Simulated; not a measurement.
System: NiO2 monolayer (1T).

The cell holds 3 atoms: 1 Ni and 2 O. Its edges and angles: a = 2.756 Å, b = 2.756 Å, c = 28.308 Å, α = 90.0°, β = 90.0°, γ = 120.0°. Vacuum lies along c.

```xyz
3
Lattice="2.7563 0.0000 0.0000 -1.3782 2.3870 0.0000 0.0000 0.0000 28.3080" Properties=species:S:1:pos:R:3
Ni    0.0000    0.0000   10.0000
O     0.0000    1.5914   10.9211
O     1.3782    0.7957    9.0789
```

Computed with an electronic-structure code: DFT LDA, scalar-relativistic, plane waves, PAW. Run with cutoff 420 eV, 12×12×1 k-mesh, fixed occupations. This run has no spin polarisation, although Ni can carry a moment. Values taken over the cell's volume include its vacuum. Dielectric tensors refer to the cell with its vacuum. The starting cell was built on a prototype and not taken from a measurement.

Question: Give the Born charge (rows field, columns displacement) at this level of theory.

Neutrality makes the Born charges add up to zero. The most electronegative element, O, alone carries negative charge. Symmetry leaves 2 kinds of site among the 3 atoms, and equivalent atoms share their principal values. Mean Born charge (rows field, columns displacement): Ni1 2.48, O2 -1.24 e.

Born charge (rows field, columns displacement) (e), principal values of the symmetric part by kind of site:

```tsv
atom	atoms with these values	low	middle	high	mean
Ni1	1	0.19	3.63	3.63	2.48
O2	2	-1.81	-1.81	-0.10	-1.24
```

In full for Ni1:

```
3.63 0.00 0.00
0.00 3.63 0.00
0.00 0.00 0.19
```

Run time: 3 min on 8 threads of Arm Neoverse V2, shared host (DFPT phonons and Raman tensors, LDA, NiO2, 3 atoms, k-mesh 12×12×1, cutoff 420 eV).

[Logs are printed without paths, hosts, clocks, repeated set-up lines and the standing remarks that a program may print on its own settings, such as how far it seeks lower states.]

[Hosts, paths, dates, database ids (printed as entryN), source tags and the programs' standing remarks are cut or masked in the printed files.]
